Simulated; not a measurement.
# What went wrong? random alloy of the diamond Si-Ge line, x = 0.75 (64 atoms)

Program: an electronic-structure code. The cell: 48 Ge and 16 Si.

The input, input.yaml:

```yaml
crystal:
  lattice:
    - [11.3745, 0.0, 0.0]
    - [0.0, 11.3745, 0.0]
    - [0.0, 0.0, 11.3745]
  atoms:
    - { symbol: Ge, position: [0.99927, 0.9999, 0.99624] }
    - { symbol: Si, position: [0.12788, 0.12185, 0.12352] }
    - { symbol: Si, position: [0.00088, 0.24781, 0.24814] }
    - { symbol: Ge, position: [0.1234, 0.37597, 0.37903] }
    - { symbol: Ge, position: [0.25007, 0.99803, 0.25095] }
    - { symbol: Ge, position: [0.37395, 0.12497, 0.37707] }
    - { symbol: Ge, position: [0.24869, 0.25002, 0.99846] }
    - { symbol: Ge, position: [0.37472, 0.37545, 0.12326] }
    - { symbol: Ge, position: [0.9994, 0.99958, 0.49888] }
    - { symbol: Si, position: [0.12291, 0.1225, 0.62473] }
    - { symbol: Ge, position: [0.99953, 0.25392, 0.74572] }
    - { symbol: Ge, position: [0.1252, 0.37565, 0.87739] }
    - { symbol: Ge, position: [0.25088, 0.99852, 0.75] }
    - { symbol: Si, position: [0.37595, 0.12445, 0.87636] }
    - { symbol: Si, position: [0.24672, 0.25304, 0.50258] }
    - { symbol: Ge, position: [0.37441, 0.37607, 0.62508] }
    - { symbol: Ge, position: [0.99854, 0.50015, 0.00176] }
    - { symbol: Ge, position: [0.12433, 0.62434, 0.12487] }
    [... 40 atom lines left out ...]
    - { symbol: Ge, position: [0.49936, 0.74846, 0.7507] }
    - { symbol: Ge, position: [0.62445, 0.87396, 0.87702] }
    - { symbol: Ge, position: [0.75235, 0.50053, 0.7492] }
    - { symbol: Ge, position: [0.8759, 0.62646, 0.87611] }
    - { symbol: Ge, position: [0.74744, 0.74941, 0.50063] }
    - { symbol: Si, position: [0.87609, 0.87669, 0.62633] }
kpoints:
  mp_grid: { grid: [1, 1, 1] }
hamiltonian:
  xc: pbe
scf:
  occupations: { method: fixed }
  max_iter: 75
output:
  forces: true
basis:
  ecutwfc: "120 eV"
```

Started as:

```sh
$ dft run input.yaml --threads 4 --pin off --max-ram 8192MiB --backend cpu --events-out ev --progress --plain --runs-dir out
```

Numbers of over 12 decimals in the logs are rounded to 6 here.

What it wrote:

```text
Warning: basis.ecutwfc = 120 eV is below the records' recommended 420 eV, and the density's cutoff is lower with it unless basis.ecutrho_ratio is high enough to keep the records' density cutoff: compare with a run at a higher cutoff
Engine: dft, aarch64-unknown-linux-gnu
Pseudopotentials: kind: paw
Pseudopotential: Ge, paw, valence charge 14, recommended cutoff 420 eV (normal), Ge.paw
Pseudopotential: Si, paw, valence charge 4, recommended cutoff 420 eV (normal), Si.paw
[... 5 lines on functional and potentials left out ...]
Crystal: 64 atoms, lattice volume = 1471.624 Å³
Basis set: ecut = 120 eV, 4385 PW (Γ), exchange–correlation on 90×90×90 points (8 copies of the dense FFT grid, shifted against one another)
Bands: 442, of which v1, the nominal top of the filled ones, is band 368 counted from 1 (367 counted from 0)
Symmetry: 1 space group operations
Space group: P1 (ITA 1), of the structure as read, at distance tolerance 1.1e-4 Å
k-points: 1
[... 5 lines on functional and potentials left out ...]
Initial density: superposition of atomic densities (neutral atoms: chi_scale 0, normalization atom), corrected by the library's trained network
Initial wavefunctions: pseudopotential atomic-orbital guess
Functional: x = pbe(κ = 0.804, μ = 0.219515), c = pbe(β = 0.066725)
SCF iter   1: F=—  HF=-212338.354276 eV  |F-HF|=—  |Δ(HF+E_count)|=         —  Δρ=4.71e-1  dr2=1.49e3  ethr=1.77e-3  ⟨swp⟩=4.0  Hψ=1223  notcnv=0  defer=69
preconditioner: auto → Resta (q_TF=auto, 2.431 Å⁻¹)  ε∞=3.7  [insulator: Δε(μ)=0.270 eV  Ē_g=15.898 eV  n_scr=364 (ndim 8)  ℏωp=26.3 eV  f_vac=0.224  ε∞_Penn≈3.7  vacuum switching on, ρ_ref=1.8e-2 e/Å³]
SCF iter   2: F=—  HF=-210288.501769 eV  |F-HF|=—  |Δ(HF+E_count)|=    2.05e3  Δρ=1.78e-1  dr2=1.98e2  ethr=1.77e-3  ⟨swp⟩=4.0  Hψ=1350  notcnv=0  defer=69
SCF iter   3: F=—  HF=-209994.839011 eV  |F-HF|=—  |Δ(HF+E_count)|=    2.94e2  Δρ=3.55e-2  dr2=7.30e1  ethr=1.77e-3  ⟨swp⟩=4.0  Hψ=1004  notcnv=0  defer=69
SCF iter   4: F=—  HF=-209991.074981 eV  |F-HF|=—  |Δ(HF+E_count)|=    3.76e0  Δρ=2.08e-2  dr2=3.45e1  ethr=1.77e-3  ⟨swp⟩=5.0  Hψ=1069  notcnv=0  defer=69
SCF iter   5: F=—  HF=-209989.785870 eV  |F-HF|=—  |Δ(HF+E_count)|=    1.29e0  Δρ=8.89e-3  dr2=2.93e0  ethr=1.77e-3  ⟨swp⟩=4.0  Hψ=569  notcnv=0  defer=70
SCF iter   6: F=—  HF=-209989.770835 eV  |F-HF|=—  |Δ(HF+E_count)|=   1.50e-2  Δρ=3.35e-3  dr2=4.24e-1  ethr=3.98e-4  ⟨swp⟩=3.0  Hψ=562  notcnv=0  defer=69
SCF iter   7: F=—  HF=-209989.799028 eV  |F-HF|=—  |Δ(HF+E_count)|=   2.82e-2  Δρ=1.55e-3  dr2=1.79e-1  ethr=5.77e-5  ⟨swp⟩=3.0  Hψ=492  notcnv=0  defer=71
SCF iter   8: F=—  HF=-209989.800830 eV  |F-HF|=—  |Δ(HF+E_count)|=   1.80e-3  Δρ=6.86e-4  dr2=7.48e-3  ethr=2.43e-5  ⟨swp⟩=3.0  Hψ=444  notcnv=0  defer=72
SCF iter   9: F=—  HF=-209989.809340 eV  |F-HF|=—  |Δ(HF+E_count)|=   8.51e-3  Δρ=2.80e-4  dr2=1.55e-3  ethr=1.02e-6  ⟨swp⟩=3.0  Hψ=503  notcnv=0  defer=72
SCF iter  10: F=—  HF=-209989.812225 eV  |F-HF|=—  |Δ(HF+E_count)|=   2.88e-3  Δρ=1.16e-4  dr2=1.05e-3  ethr=2.11e-7  ⟨swp⟩=3.0  Hψ=505  notcnv=0  defer=71
SCF iter  11: F=—  HF=-209989.812487 eV  |F-HF|=—  |Δ(HF+E_count)|=   2.62e-4  Δρ=5.16e-5  dr2=1.18e-4  ethr=1.43e-7  ⟨swp⟩=3.0  Hψ=471  notcnv=0  defer=71
SCF iter  12: F=—  HF=-209989.812006 eV  |F-HF|=—  |Δ(HF+E_count)|=   4.82e-4  Δρ=3.54e-5  dr2=2.09e-5  ethr=1.60e-8  ⟨swp⟩=3.0  Hψ=841  notcnv=0  defer=70
SCF iter  13: F=—  HF=-209989.812031 eV  |F-HF|=—  |Δ(HF+E_count)|=   2.50e-5  Δρ=1.71e-5  dr2=4.23e-6  ethr=2.84e-9  ⟨swp⟩=2.0  Hψ=474  notcnv=0  defer=70
SCF iter  14: F=—  HF=-209989.812037 eV  |F-HF|=—  |Δ(HF+E_count)|=   6.07e-6  Δρ=6.96e-6  dr2=4.12e-6  ethr=1.36e-10  ⟨swp⟩=6.0  Hψ=1041  notcnv=0
SCF iter  15: F=-209989.812037 eV  HF=-209989.812037 eV  |F-HF|=3.93e-7  |Δ(HF+E_count)|=   3.11e-7  Δρ=3.01e-6  dr2=6.95e-7  ethr=1.36e-10  ⟨swp⟩=3.0  Hψ=1295  notcnv=0
SCF 1 converged in 15 iterations: F = -209989.812037 eV  dr2 = 6.95e-7
[...]
SCF converged after 15 iterations
Free energy (F): -209989.812037 eV
Harris-Foulkes:  -209989.812037 eV  (|F-HF|=3.93e-7)
Internal energy: -209989.812037 eV  (E = F + TS)
E sigma→0 (E₀):  -209989.812037 eV
Fermi energy:    5.329136 eV
--- Per-component energies (eV) ---
  E_band       = -15742.959308
  E_kinetic    = 11690.917458
  E_local      = -122028.154132  (includes V_loc(G=0)·N_el)
  E_nonlocal   = 22715.993870
  E_hartree    = 50282.001827
  E_xc         = -5665.161600
  E_vxc        = -5273.403748  (∫ρ·V_xc dr)
  E_paw        = -107149.904540  (= ΣΔE_a)
  E_vpaw       = -23283.636287  (= ΣTr[D̂ρ^β])
  E_aug_tail   = -128.673336  (compensation charges beyond the density's cutoff)
  E_ewald      = -59706.831584
  E_smearing   = -0.000000  (= −TS)
  E_closure    = -0.000000  (closes the sum)
  Σ components = -209989.812037   (vs F -209989.812037, Δ=0.00e0)
--- Forces (eV/Å), atoms counted from 1 ---
  atom   1  Ge    -2.47195473    -3.37933452     2.75172291
  atom   2  Si     0.37583207    -0.44412506    -0.63088919
  atom   3  Si    -0.82452471     1.05536099     0.85057014
  atom   4  Ge    -0.57537129    -0.23689497    -1.50390838
  atom   5  Ge     1.33295728     4.27470977     2.52496285
  atom   6  Ge     0.49445715     0.34304815    -4.63205382
  atom   7  Ge     0.70817567     3.66826589     3.18536003
  atom   8  Ge     2.14842636    -2.89918807    -1.32587851
  atom   9  Ge     0.39497100    -1.56951398    -3.58719364
  atom  10  Si    -0.48421588    -0.52812462     0.79057310
  atom  11  Ge    -0.87137305    -2.80948346     6.86040254
  atom  12  Ge    -3.34782608    -2.37043288    -1.59032368
  atom  13  Ge    -0.47454422    -0.07933707    -0.44483999
  atom  14  Si    -0.05777422     0.00760177    -0.19501808
[...]
atom  63  Ge    -1.49663896     4.06478894    -0.48033816
  atom  64  Si    -0.28988079    -0.32950024    -1.60414425
  max |Σ_I F_I| component: 8.17e-4 eV/Å
```

Run time: 7.4 s. Hardware: 4 threads of Arm Neoverse V2, shared host; peak memory 0.62 GiB.

The column dr2 measures how far the density is from self-consistency, as an energy; F and HF (Harris–Foulkes) agree once it is small.

Against a sound run (Kohn-Sham DFT, PBE, PAW (set soft_2), plane waves):

* r.m.s. difference of force components: 2427 meV/Å
* longest difference of force vectors: 7797 meV/Å
* force difference over r.m.s. force: 681.2 %

What is at fault here, and what would mend it?

A cutoff far too low: basis.ecutwfc = "120 eV".

The fix is to take out basis.ecutwfc.

The run converged all the same, so the exit status doesn't show the fault.

[Logs are printed without paths, hosts, clocks, repeated set-up lines and the standing remarks that a program may print on its own settings, such as how far it seeks lower states.]

[Hosts, paths, dates, database ids (printed as entryN), source tags and the programs' standing remarks are cut or masked in the printed files.]
